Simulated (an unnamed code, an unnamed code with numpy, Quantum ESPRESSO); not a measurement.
# Quantum ESPRESSO and the unnamed code on the carriers of LaP (invented, zincblende type), part 4 of 4

Aim: do two plane-wave programs agree on the gap, masses and deformation potentials of LaP (invented, zincblende type)?

Quantum ESPRESSO 7.5 and the unnamed code; DFT PBE, scalar-relativistic, plane waves, SSSP efficiency pseudopotentials (the session's first sound run).

So far, hole density-of-states mass at 300 K (m_e): step 5 (transport from the interpolated bands, Quantum ESPRESSO) 8.58.

### Step 9. Bands over the whole zone, the unnamed code

This step: DFT PBE, scalar-relativistic, plane waves, PAW (unnamed code).

Input file input.yaml:

```yaml
crystal:
  lattice:
    - [0.0, 3.314204401, 3.314204401]
    - [3.314204401, 0.0, 3.314204401]
    - [3.314204401, 3.314204401, 0.0]
  atoms:
    - { symbol: La, position: [0.0, 0.0, 0.0] }
    - { symbol: P, position: [0.25, 0.25, 0.25] }
kpoints:
  mp_grid: { grid: [6, 6, 6] }
  band_path:
    path:
      - [[0.0, 0.0, 0.0], [-0.5, -0.5, 0.0], [-0.375, -0.375, 0.25]]
      - [[-0.375, 0.0, 0.375], [0.0, 0.0, 0.0], [0.0, 0.0, 0.5], [-0.5, -0.25, 0.25], [-0.5, -0.5, 0.0]]
    npoints: 8
hamiltonian:
  xc: pbe
scf:
  occupations: { method: gaussian, width: 0.01 }
  n_extra_bands: 8
output:
  eigenvalues: true
  boltztrap: { nscf_kmesh: [18, 18, 18] }
checkpoint:
  read: start.run
  write: ck
  compress: false
  write_wavefunctions: false
  write_every: 100000
```

Started as:

```console
$ dft run input.yaml --threads 4 --pin off --max-ram 9216MiB --backend cpu --events-out ev --progress --plain --runs-dir out
```

Numbers of over 12 decimals in the logs are rounded to 6 here.

The program printed:

```text
Warning: checkpoint.read: basis.xc_grid differs: saved 2, current 1 (points along each axis for each point of the dense box; where the key is left out runs that use forces, runs that use the stress, dielectric runs by a finite field, finite-displacement phonons, runs of phonons.displacement_patterns under a GGA or a meta-GGA, phonons by method: dfpt, dielectric runs by the response, runs on support functions, runs on [...]
[...]
--- Band table (eV; the first three rows and the last of 16) ---
  k-point 0: bands = [... 4 lower, -2.7462, 4.4123, 4.4123, 4.4123, 7.3818, 8.4256, 8.4256, 8.4256, ... 4 higher]
  k-point 1: bands = [... 4 lower, -2.5929, 4.2673, 4.5241, 4.5241, 7.7756, 8.2986, 8.2986, 8.4037, ... 4 higher]
  k-point 2: bands = [... 4 lower, -2.3139, 4.3282, 4.7223, 4.7223, 8.0592, 8.2297, 8.2297, 8.3597, ... 4 higher]
  k-point 15: bands = [... 4 lower, -1.9875, 4.1431, 5.0847, 5.6332, 7.1853, 8.1609, 8.3234, 8.4186, ... 4 higher]
[key lines of the parts left out:]
SCF converged after 2 iterations
Free energy (F): -7008.039963 eV
Fermi energy:    6.409257 eV
```

The job ended after 3.6 s (4 threads of Arm Neoverse V2, shared host; peak memory 0.38 GiB; 14 s of CPU time).

This step gave:

| Item | Value |
| --- | --- |
| free energy | -7008.0400 eV |
| energy per atom | -3504.0200 eV |
| gap on the ground-state mesh | 1.552 eV |
| direct gap on the ground-state mesh | 1.552 eV |

Electronic bands along the path, in eV, zero at the Fermi level of the run; v1 is the highest filled band, c1 the lowest empty one:

```csv
point,v3,v2,v1,c1,c2,c3,c4
Γ,-2.00,-2.00,-2.00,0.97,2.02,2.02,2.02
halfway,-2.51,-1.50,-1.50,1.07,1.75,1.98,2.07
X,-2.66,-0.78,-0.78,0.85,1.77,1.94,2.03
halfway,-2.55,-0.88,-0.86,0.81,1.78,1.92,2.03
U,-2.26,-1.14,-1.04,0.76,1.86,1.86,2.02
jump to K,-2.26,-1.14,-1.04,0.76,1.86,1.86,2.02
halfway,-2.17,-1.70,-1.67,1.62,1.63,1.86,2.02
Γ,-2.00,-2.00,-2.00,0.97,2.02,2.02,2.02
halfway,-2.17,-1.78,-1.78,1.57,1.82,1.82,1.98
L,-1.86,-1.61,-1.61,1.66,1.84,1.87,1.87
halfway,-1.82,-1.76,-1.24,1.19,1.78,1.91,1.98
W,-1.90,-1.74,-0.77,0.75,1.75,1.91,2.00
halfway,-2.43,-1.11,-0.78,0.80,1.76,1.92,2.02
X,-2.66,-0.78,-0.78,0.85,1.77,1.94,2.03
```

The path shows a direct gap of 1.53 eV (valence top at W, conduction bottom at W).

### Step 10. Effective masses, the unnamed code

input.yaml, the sections that differ from step 9:

```yaml
kpoints:
  mp_grid: { grid: [6, 6, 6] }
output:
  eigenvalues: true
  eigenstates:
    kpoints:
      - [0.0, 0.385784938, -0.385784938]
      - [0.0, 0.390004714, -0.381565162]
      - [0.004219776, 0.385784938, -0.381565162]
      - [0.004219776, 0.390004714, -0.385784938]
      - [0.002983832, 0.388768771, -0.379817274]
      - [-0.002983832, 0.388768771, -0.385784938]
      - [0.002983832, 0.391752603, -0.382801106]
      - [-0.002983832, 0.385784938, -0.382801106]
      [... 204 more points cut here ...]
# crystal, hamiltonian, scf, checkpoint: as in step 9
```

The program printed:

```text
[...]
Crystal: 2 atoms, lattice volume = 72.806 Å³
Basis set: ecut = 420 eV, 1411 PW (Γ)
Bands: 16, of which v1, the nominal top of the filled ones, is band 8 counted from 1 (7 counted from 0)
Symmetry: 24 space group operations
[...]
k-points: 16 of 216 (time reversal used)
[...]
--- Band table (eV; the first three rows and the last of 16) ---
  k-point 0: bands = [... 4 lower, -2.7462, 4.4123, 4.4123, 4.4123, 7.3818, 8.4256, 8.4256, 8.4256, ... 4 higher]
  k-point 1: bands = [... 4 lower, -2.5929, 4.2673, 4.5241, 4.5241, 7.7756, 8.2986, 8.2986, 8.4037, ... 4 higher]
  k-point 2: bands = [... 4 lower, -2.3139, 4.3282, 4.7223, 4.7223, 8.0592, 8.2297, 8.2297, 8.3597, ... 4 higher]
  k-point 15: bands = [... 4 lower, -1.9875, 4.1431, 5.0847, 5.6332, 7.1853, 8.1609, 8.3234, 8.4186, ... 4 higher]
[key lines of the parts left out:]
SCF converged after 2 iterations
Free energy (F): -7008.039963 eV
Fermi energy:    6.409257 eV
```

The job ended after 3.8 s (4 threads; peak memory 0.37 GiB).

Numbers from this step:

* gap: 1.526 eV
* least direct gap at the extrema: 1.526 eV

Principal masses from central differences at 0.008 and 0.03 1/Å; none where several bands meet, where no mass tensor could be fitted or where the gap at the point is too small for a parabola. Band extrema:

```csv
band,point,k1,k2,k3,valleys in the zone,degeneracy,E - E_VBM (eV),direct gap there (eV),m1 (m_e),m2 (m_e),m3 (m_e),DOS mass of one valley (m_e),conductivity mass (m_e),non-parabolicity (1/eV)
conduction,"(0,-0.61,-0.39)",0,0.3858,-0.3858,12,1,1.526,1.757,0.509,0.707,5.92,1.29,0.845,-
conduction,W,0.25,-0.5,-0.25,6,1,1.526,1.526,1.39,1.39,3.74,1.93,1.75,-
conduction,"(0.07,-0.58,-0.35)",0.0676,0.4179,-0.3502,24,1,1.53,1.664,0.528,0.743,48.6,2.67,0.92,-
valence,"(0.24,-0.5,-0.26)",0.2429,-0.5,-0.2571,12,1,0,1.527,0.783,0.791,52.5,3.19,1.17,-
```

Cartesian directions of the cell. Directional masses, by row:

```csv
band,point,branch from the edge,offset from the edge (eV),m along 100 (m_e),m along 010 (m_e),m along 001 (m_e),m along 110 (m_e),m along 101 (m_e),m along 011 (m_e),m along 111 (m_e)
conduction,"(0,-0.61,-0.39)",1,0,0.506,1.26,1.26,0.727,0.727,5.88,1.3
conduction,W,1,0,1.38,3.68,1.38,2.03,1.38,2.03,1.76
conduction,"(0.07,-0.58,-0.35)",1,0,0.526,1.7,1.28,0.809,0.748,34.4,1.54
valence,"(0.24,-0.5,-0.26)",1,0,0.791,53,0.783,1.56,0.787,1.54,1.17
```

The refined gap is 1.526 eV, 26 meV under the value on the ground-state mesh, which misses an extremum. Spin–orbit coupling is left out, and with these heavy atoms it can move the edges and change the masses.

### Step 11. Transport from the interpolated bands, the unnamed code

This step: DFT PBE, scalar-relativistic, plane waves, PAW (unnamed code with numpy post-processing).

This step gave:

| Quantity | Value |
| --- | --- |
| hole density-of-states mass at 300 K | 8.62 m_e, all valleys |
| electron density-of-states mass at 300 K | 10.3 m_e, all valleys; rough where light |
| gap used | 1.526 eV |

Mean of the diagonal. Table of Seebeck coefficient by n-type doping:

```csv
n-type doping (cm^-3),300 K (μV/K),600 K (μV/K),900 K (μV/K)
1.0e17,-957,-1012,-187
1.0e18,-759,-814,-795
3.0e18,-664,-720,-741
1.0e19,-560,-616,-642
3.0e19,-466,-521,-548
1.0e20,-362,-417,-444
3.0e20,-268,-323,-349
1.0e21,-166,-219,-245
```

Mean of the diagonal. Seebeck coefficient against p-type doping:

```csv
p-type doping (cm^-3),300 K (μV/K),600 K (μV/K),900 K (μV/K)
1.0e17,934,992,452
1.0e18,735,794,801
3.0e18,640,699,729
1.0e19,537,595,628
3.0e19,442,500,533
1.0e20,338,397,430
3.0e20,244,302,335
1.0e21,143,199,231
```

Settings: bands on 18×18×18 points, 1247 star functions (5 a point), sums on 108×108×108; no shift of the gap.

The thermal density-of-states mass of electrons, 10 mₑ, differs from 6.8 mₑ from the curvature and the valley count: further valleys within a few kT add their states.

### Step 12. Deformation potentials, the unnamed code

This step gave:

```yaml
bulk_modulus: 46 GPa
conduction_volume_potential: 3.694 eV, from the deepest semicore band
valence_volume_potential: 2.905 eV, from the deepest semicore band
c11: 48.9 GPa
c12: 44.6 GPa
effective_acoustic_potentials: 3.69 eV, electrons, as the scattering model takes them: the volume part, with a shear part where a uniaxial potential or b and d were obtained; below cubic symmetry the r.m.s. over the strain directions that were run, each counted once
volume_deformation_potential_of_the_gap: 0.789 eV, dE_gap/dlnV
pressure_coefficient_of_the_gap: -17.1 meV/GPa
```

Central differences at +-0.005; hydro per unit volume strain; trig: xy = yz = xz; mean over a degenerate set; potential at the nuclei: smooth potential under a Gaussian of 0.2 Å, mean over atoms; neither reference gives absolute potentials. Deformation, by row:

```csv
strain,band,point,kx (Å⁻¹),ky (Å⁻¹),kz (Å⁻¹),"dE/d(strain), from the electrostatic potential at the nuclei (eV)",the same from the deepest semicore band (eV),lowest branch less the mean (eV),highest branch less the mean (eV)
hydro,conduction,"(0,-0.61,-0.39)",-0.948,-0.217,0.217,2.454,3.694,-,-
hydro,conduction,W,-0.948,-0.474,0,2.269,3.509,-,-
hydro,conduction,"(0.07,-0.58,-0.35)",-0.948,-0.284,0.156,2.422,3.662,-,-
hydro,valence,"(0.24,-0.5,-0.26)",-0.948,-0.46,0,1.665,2.905,-,-
zz,conduction,"(0,-0.61,-0.39)",-0.948,-0.217,0.217,2.937,4.18,-,-
zz,conduction,"(0,-0.61,-0.39)",-0.217,0.217,-0.948,1.478,2.721,-,-
zz,conduction,W,-0.948,-0.474,0,1.458,2.701,-,-
zz,conduction,W,-0.948,0,-0.474,3.881,5.124,-,-
zz,conduction,"(0.07,-0.58,-0.35)",-0.948,-0.284,0.156,2.574,3.817,-,-
zz,conduction,"(0.07,-0.58,-0.35)",-0.948,0.156,-0.284,3.247,4.49,-,-
zz,conduction,"(0.07,-0.58,-0.35)",-0.284,0.156,-0.948,1.435,2.678,-,-
zz,valence,"(0.24,-0.5,-0.26)",-0.948,-0.46,0,2.627,3.87,-,-
zz,valence,"(0.24,-0.5,-0.26)",-0.948,0,-0.46,-0.277,0.966,-,-
zz,valence,"(0.24,-0.5,-0.26)",-0.46,0,-0.948,2.634,3.877,-,-
trig,conduction,"(0,-0.61,-0.39)",-0.948,-0.217,0.217,0.446,0.442,-,-
trig,conduction,"(0,-0.61,-0.39)",0.217,-0.948,0.217,-0.454,-0.458,-,-
trig,conduction,W,-0.948,-0.474,0,0,-0.004,-,-
trig,conduction,"(0.07,-0.58,-0.35)",-0.948,-0.284,0.156,0.388,0.384,-,-
trig,valence,"(0.24,-0.5,-0.26)",-0.948,-0.46,0,-0.006,-0.009,-,-
```

One per cent more volume, by uniform scaling, moves the gap of 1.53 eV by +8 meV.

### Step 13. Zone-centre phonons and dielectric response, the unnamed code

Phonons follow from the second derivative of the energy, found here by linear response.

This step: DFT PBE, scalar-relativistic, plane waves, PAW (unnamed code).

input.yaml, the sections that differ from step 10:

```yaml
scf:
  occupations: { method: fixed }
output:
  eigenvalues: true
phonons:
  method: dfpt
  dielectric: true
  rigid_motions: translations
# crystal, kpoints, hamiltonian: as in step 10
# checkpoint: removed
```

The program printed:

```text
[...]
Crystal: 2 atoms, lattice volume = 72.806 Å³
Basis set: ecut = 420 eV, 1411 PW (Γ), exchange–correlation on 64×64×64 points (8 copies of the dense FFT grid, shifted against one another)
Bands: 12, of which v1, the nominal top of the filled ones, is band 8 counted from 1 (7 counted from 0)
Symmetry: 24 space group operations
k-points: 46 of 216 (irreducible under 4 space group operations, time reversal used)
[...]
optical modes at Γ + LO–TO along q̂ = [1.0000, 0.0000, 0.0000]:
      ω (cm⁻¹)  modes    IR ((D/Å)²/amu)
[...]
optical modes at Γ + LO–TO along q̂ = [0.0000, 1.0000, 0.0000]:
      ω (cm⁻¹)  modes    IR ((D/Å)²/amu)
        228.36      2            19.1384
        295.06      1             9.5692
  optical modes at Γ + LO–TO along q̂ = [0.0000, 0.0000, 1.0000]:
      ω (cm⁻¹)  modes    IR ((D/Å)²/amu)
        228.36      2            19.1384
        295.06      1             9.5692
[key lines of the parts left out:]
SCF converged after 8 iterations
Free energy (F): -7008.039967 eV
Fermi energy:    5.633244 eV
```

It took 9.5 s on 4 threads; peak memory 0.5 GiB.

This step gave:

- VBM k: 0.3333, -0.5, -0.1667
- CBM k: -0.5, 0.1667, -0.3333
- Γ frequencies: 0, 0, 0, 228.4, 228.4, 228.4 cm⁻¹ (negative: imaginary), no LO-TO term
- point group: -43m

ε∞:

```
8.03 0.00 0.00
0.00 8.03 0.00
0.00 0.00 8.03
```

ε₀ (ions relaxed, fixed cell):

```
13.41  0.00  0.00
 0.00 13.41  0.00
 0.00  0.00 13.41
```

Born charge (rows field, columns displacement) (e), principal values of the symmetric part by kind of site:

```csv
atom,atoms with these values,low,middle,high,mean
La1,1,3.24,3.24,3.24,3.24
P2,1,-3.24,-3.24,-3.24,-3.24
```

In full for P2:

```
-3.24  0.00  0.00
 0.00 -3.24  0.00
 0.00  0.00 -3.24
```

The ions raise the dielectric constant from 8.03 to 13.4, as means over the axes. At Γ itself the modes leave out the LO-TO term; with it the longitudinal polar modes lie above their transverse partners.

### Step 14. Summary of results

```json
{"gap": "1.52 (Quantum ESPRESSO), 1.53 (unnamed code) eV", "electron conductivity mass": "1.7 (Quantum ESPRESSO), 0.845 (unnamed code) mₑ", "Seebeck, n-type 1e19 cm⁻³, 300 K": "-559 (Quantum ESPRESSO), -560 (unnamed code) µV/K", "Seebeck, p-type 1e19 cm⁻³, 300 K": "537 (Quantum ESPRESSO), 537 (unnamed code) µV/K", "volume deformation potential of the gap": "0.605 (Quantum ESPRESSO), 0.789 (unnamed code) eV", "pressure coefficient of the gap": "-13 (Quantum ESPRESSO), -17.1 (unnamed code) meV/GPa", "bulk modulus": "46.5 (Quantum ESPRESSO), 46 (unnamed code) GPa", "C44": "9.8 (Quantum ESPRESSO), 9.8 (unnamed code) GPa", "ε∞": "7.95 (Quantum ESPRESSO), 8.03 (unnamed code)", "static dielectric constant": "13.2 (Quantum ESPRESSO), 13.4 (unnamed code)"}
```

**Reading.** The gaps differ by 4 meV. Among the quantities of the table that exceed 0.2 in their units, and the masses, the largest relative difference is in the electron conductivity mass (50 %), and the median over these 10 is 1.0 %. The programs use different potentials, which explains part of the differences. Potentials of a single edge depend on each program's reference level, so only differences of edges are ranked here. The runs shown took CPU time: 63 s in the unnamed code, on shared hosts. The structure was relaxed in Quantum ESPRESSO beforehand. The strained runs behind the potentials are not shown. Semilocal functionals usually give gaps that are too small, and light masses that are too light along with them. Spin–orbit coupling is left out, which can shift and split bands of the heavier elements. The structure was built on a prototype and is not known to exist; its stability against other structures was not tested. A valley off the symmetry points is so flat that its masses mean little at room temperature.

[Launcher and loader lines and one remark on files are left out of these logs.]

[Logs are printed without paths, hosts, clocks, repeated set-up lines and the standing remarks that a program may print on its own settings, such as how far it seeks lower states.]

[Hosts, paths, dates, database ids (printed as entryN), source tags and the programs' standing remarks are cut or masked in the printed files.]
